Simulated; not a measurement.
# Random rock-salt (Hf, Nb, Zr, Ti)C solid solution (64 atoms): cost and accuracy of settings, part 3 of 3

One fixed geometry of random rock-salt (Hf, Nb, Zr, Ti)C solid solution (64 atoms) is solved on a ladder of settings. A setting counts as converged where the r.m.s. difference of forces stays under 1 % of the r.m.s. force.

Kohn-Sham DFT, PBE, PAW (set soft_2), plane waves.

The cell: 10 Ti, 32 C, 7 Zr, 8 Nb and 7 Hf. The host structure and its lattice constant were typed by rule, without a check against the phase diagram. Spin–orbit coupling is left out.

So far. Step 7 (Cutoff 350 eV): Forces differ from the reference by 3.4 meV/Å r.m.s., 0.63 % of their size, within a tolerance of 1 %; the energy by +17 meV/atom and the pressure by +0.11 GPa. Step 8 (Dispersion D3(BJ)+ATM): Forces differ from the reference by 2.1 meV/Å r.m.s., 0.39 % of their size; the pressure by -5.0 GPa.

**11. Local order**

Bonds and neighbours are counted at the geometry of the runs.

Density 7.89 g/cm³, 11.50 Å³ an atom.

Pair distribution functions g(r), in bins of 0.2 Å:

| r (Å) | total | C-C | C-Ti | C-Nb | C-Hf | C-Zr | Ti-Ti |
| --- | --- | --- | --- | --- | --- | --- | --- |
| 2.10 | 0.09 | 0.00 | 0.00 | 0.24 | 0.56 | 0.00 | 0.00 |
| 2.30 | 5.29 | 0.00 | 10.77 | 10.50 | 10.23 | 10.78 | 0.00 |
| 2.50 | 0.00 | 0.00 | 0.00 | 0.00 | 0.00 | 0.00 | 0.00 |
| 2.70 | 0.00 | 0.00 | 0.00 | 0.00 | 0.00 | 0.00 | 0.00 |
| 2.90 | 0.00 | 0.00 | 0.00 | 0.00 | 0.00 | 0.00 | 0.00 |
| 3.10 | 3.42 | 6.55 | 0.00 | 0.00 | 0.00 | 0.00 | 9.90 |
| 3.30 | 1.97 | 4.23 | 0.00 | 0.00 | 0.00 | 0.00 | 2.81 |
| 3.50 | 0.00 | 0.00 | 0.00 | 0.00 | 0.00 | 0.00 | 0.00 |
| 3.70 | 0.00 | 0.00 | 0.00 | 0.00 | 0.00 | 0.00 | 0.00 |
| 3.90 | 2.40 | 0.00 | 4.79 | 4.79 | 4.79 | 4.80 | 0.00 |
| 4.10 | 0.00 | 0.00 | 0.00 | 0.00 | 0.00 | 0.00 | 0.00 |
| 4.30 | 0.00 | 0.00 | 0.00 | 0.00 | 0.00 | 0.00 | 0.00 |
| 4.50 | 1.35 | 2.69 | 0.00 | 0.00 | 0.00 | 0.00 | 2.30 |
| 4.70 | 0.00 | 0.00 | 0.00 | 0.00 | 0.00 | 0.00 | 0.00 |
| 4.90 | 0.14 | 0.00 | 0.18 | 0.46 | 0.16 | 0.32 | 0.00 |
| 5.10 | 4.17 | 0.00 | 8.45 | 8.15 | 8.45 | 8.30 | 0.00 |
| 5.30 | 0.00 | 0.00 | 0.00 | 0.00 | 0.00 | 0.00 | 0.00 |
| 5.50 | 3.58 | 7.12 | 0.00 | 0.00 | 0.00 | 0.00 | 5.75 |
| 5.70 | 0.02 | 0.04 | 0.00 | 0.00 | 0.00 | 0.00 | 0.00 |
| 5.90 | 0.00 | 0.00 | 0.00 | 0.00 | 0.00 | 0.00 | 0.00 |
| 6.10 | 0.00 | 0.00 | 0.00 | 0.00 | 0.00 | 0.00 | 0.00 |
| 6.30 | 0.99 | 2.02 | 0.00 | 0.00 | 0.00 | 0.00 | 1.30 |
| 6.50 | 0.36 | 0.68 | 0.00 | 0.00 | 0.00 | 0.00 | 0.43 |
| 6.70 | 2.62 | 0.00 | 5.35 | 4.98 | 5.30 | 5.30 | 0.00 |
| 6.90 | 0.37 | 0.00 | 0.63 | 1.00 | 0.68 | 0.70 | 0.00 |
| 7.10 | 2.13 | 4.21 | 0.00 | 0.00 | 0.00 | 0.00 | 5.05 |
| 7.30 | 0.03 | 0.10 | 0.00 | 0.00 | 0.00 | 0.00 | 0.00 |
| 7.50 | 1.96 | 0.00 | 3.92 | 3.92 | 3.92 | 3.92 | 0.00 |

Bonds by pair of elements; cutoffs follow the first minimum of g(r), held within bounds set by covalent radii, and pairs that aren't listed don't count as bonded:

| pair A-B | cutoff (Å) | bonds | mean length (Å) | spread (Å) | shortest (Å) | B about A | A about B |
| --- | --- | --- | --- | --- | --- | --- | --- |
| C-Ti | 2.76 | 60 | 2.26 | 0.023 | 2.21 | 1.88 | 6 |
| C-Nb | 2.81 | 48 | 2.26 | 0.033 | 2.17 | 1.5 | 6 |
| C-Hf | 2.94 | 42 | 2.26 | 0.029 | 2.18 | 1.31 | 6 |
| C-Zr | 2.94 | 42 | 2.26 | 0.024 | 2.21 | 1.31 | 6 |

How many atoms have how many bonded neighbours:

| element | mean | 6 |
| --- | --- | --- |
| C | 6 | 32 |
| Hf | 6 | 7 |
| Nb | 6 | 8 |
| Ti | 6 | 10 |
| Zr | 6 | 7 |

Bond angles, per cent of each kind in bins of 5°:

| angle (°) | C-Ti-C | C-Nb-C | C-Zr-C | C-Hf-C | Nb-C-Ti |
| --- | --- | --- | --- | --- | --- |
| 85–90 | 39.3 | 39.2 | 41.0 | 39.0 | 29.7 |
| 90–95 | 40.7 | 40.8 | 39.0 | 41.0 | 48.6 |
| 95–100 | 0.0 | 0.0 | 0.0 | 0.0 | 0.0 |
| 100–105 | 0.0 | 0.0 | 0.0 | 0.0 | 0.0 |
| 105–110 | 0.0 | 0.0 | 0.0 | 0.0 | 0.0 |
| 110–115 | 0.0 | 0.0 | 0.0 | 0.0 | 0.0 |
| 115–120 | 0.0 | 0.0 | 0.0 | 0.0 | 0.0 |
| 120–125 | 0.0 | 0.0 | 0.0 | 0.0 | 0.0 |
| 125–130 | 0.0 | 0.0 | 0.0 | 0.0 | 0.0 |
| 130–135 | 0.0 | 0.0 | 0.0 | 0.0 | 0.0 |
| 135–140 | 0.0 | 0.0 | 0.0 | 0.0 | 0.0 |
| 140–145 | 0.0 | 0.0 | 0.0 | 0.0 | 0.0 |
| 145–150 | 0.0 | 0.0 | 0.0 | 0.0 | 0.0 |
| 150–155 | 0.0 | 0.0 | 0.0 | 0.0 | 0.0 |
| 155–160 | 0.0 | 0.0 | 0.0 | 0.0 | 0.0 |
| 160–165 | 0.0 | 0.0 | 0.0 | 0.0 | 0.0 |
| 165–170 | 0.0 | 0.0 | 0.0 | 0.0 | 0.0 |
| 170–175 | 0.0 | 0.0 | 0.0 | 0.0 | 0.0 |
| 175–180 | 20.0 | 20.0 | 20.0 | 20.0 | 21.6 |

Bond angles (no mean is given where the spread exceeds 20°):

| angle | count | mean (°) | spread (°) |
| --- | --- | --- | --- |
| C-Ti-C | 150 | - | - |
| C-Nb-C | 120 | - | - |
| C-Zr-C | 105 | - | - |
| C-Hf-C | 105 | - | - |
| Nb-C-Ti | 74 | - | - |

First main peaks of g(r), for some of the pairs, lie near 3.19 Å (C-C), 2.26 Å (C-Ti), 2.26 Å (C-Nb), 2.26 Å (C-Hf), 2.26 Å (C-Zr) and 3.18 Å (Ti-Ti). By these cutoffs all C atoms have 6, all Hf atoms have 6, all Nb atoms have 6 and all Ti atoms have 6 bonded neighbours.

The surroundings of C40, whose charge lies farthest from its element's mean, nearest first, numbered as they follow in the input and with coordinates relative to it.

| atom | x | y | z | distance (Å) | bonds | intrinsic-atomic-orbital charge (e) | Fx | Fy | Fz (eV/Å) |
| --- | --- | --- | --- | --- | --- | --- | --- | --- | --- |
| C40 | 0.00 | 0.00 | 0.00 | 0.00 | 6 | -0.81 | 0.12 | -1.34 | -0.76 |
| Hf49 | -0.01 | 2.22 | -0.02 | 2.22 | 6 | 0.63 | 0.14 | -0.33 | 0.03 |
| Ti43 | 0.01 | -0.03 | -2.23 | 2.23 | 6 | 0.89 | -0.26 | -0.42 | -0.30 |
| Ti7 | -2.25 | -0.04 | 0.00 | 2.25 | 6 | 0.88 | 0.28 | -0.19 | -0.25 |
| Ti39 | 2.26 | -0.06 | -0.01 | 2.26 | 6 | 0.89 | -0.17 | 0.02 | -0.03 |
| Zr35 | 0.01 | -0.04 | 2.27 | 2.27 | 6 | 0.66 | -0.16 | 0.24 | -0.36 |
| Ti33 | 0.03 | -2.29 | 0.01 | 2.29 | 6 | 0.88 | -0.18 | 0.45 | -0.57 |
| C50 | 2.27 | 2.19 | 0.02 | 3.15 | 6 | -0.71 | 0.38 | -0.20 | 0.43 |

The column of bonds counts only the pairs C-Ti within 2.76 Å, C-Nb within 2.81 Å, C-Hf within 2.94 Å, C-Zr within 2.94 Å; other neighbours, such as metal atoms beside each other in a compound, aren't counted, and periodic images can show an atom twice.

**12. What came out**

| Quantity | Value |
| --- | --- |
| free energy per atom | -3262.9493 eV/atom |
| density | 7.886 g/cm³ |
| pressure | 3.661 GPa |
| r.m.s. force component | 0.5325 eV/Å |
| wall time of the 7 DFT runs | 18 min |

In words: No finished run tests a higher cutoff or a denser k-mesh on its own, so convergence there is open, and in a cell without a clear gap sampling can be the largest error. Of the numerical variants, cutoff 350 eV (0.63 %) stays within 1 % of the reference; cutoff 300 eV (3.6 %) and Γ point alone (19 %) lie over 1 %. Among the changes of functional, dispersion, potentials or spin set against this reference, functional LDA moves the forces most, by 33 meV/Å r.m.s. (6.1 %).

7 levels are partly filled, by over 2 % (on the run's k-points): no clear gap opens at this level. Counting bonds as in the table, all C atoms have 6, all Hf atoms have 6, all Nb atoms have 6 and all Ti atoms have 6 bonded neighbours.

**Limits.** The geometry was built by rule, was displaced at random and isn't relaxed at this level: its force components are 0.53 eV/Å r.m.s. The pressure of 3.7 GPa belongs to a cell and atoms that aren't relaxed at this level.

Measured cost of this study's runs, whether or not they are used above (Hf7Zr7Ti10Nb8C32, 64 atoms), all on 4 threads of Arm Neoverse V2, shared host:

| run | level | k-mesh | cutoff | wall time |
| --- | --- | --- | --- | --- |
| SCF and DOS | PBE | 2×2×2 | 420 eV | 4.9 min |
| SCF and DOS | LDA | 2×2×2 | 420 eV | 2.4 min |
| SCF and DOS | r2SCAN | 2×2×2 | 500 eV | 4.7 min |
| SCF and DOS (altered settings) | PBE | 1×1×1 | 420 eV | 17 s |
| SCF and DOS (altered settings) | PBE | 2×2×2 | 300 eV | 93 s |
| SCF and DOS | PBE | 2×2×2 | 350 eV | 1.9 min |
| SCF and DOS | PBE+D3(BJ) | 2×2×2 | 420 eV | 2.3 min |

[Hosts, paths, dates, database ids (printed as entryN), source tags and the programs' standing remarks are cut or masked in the printed files.]
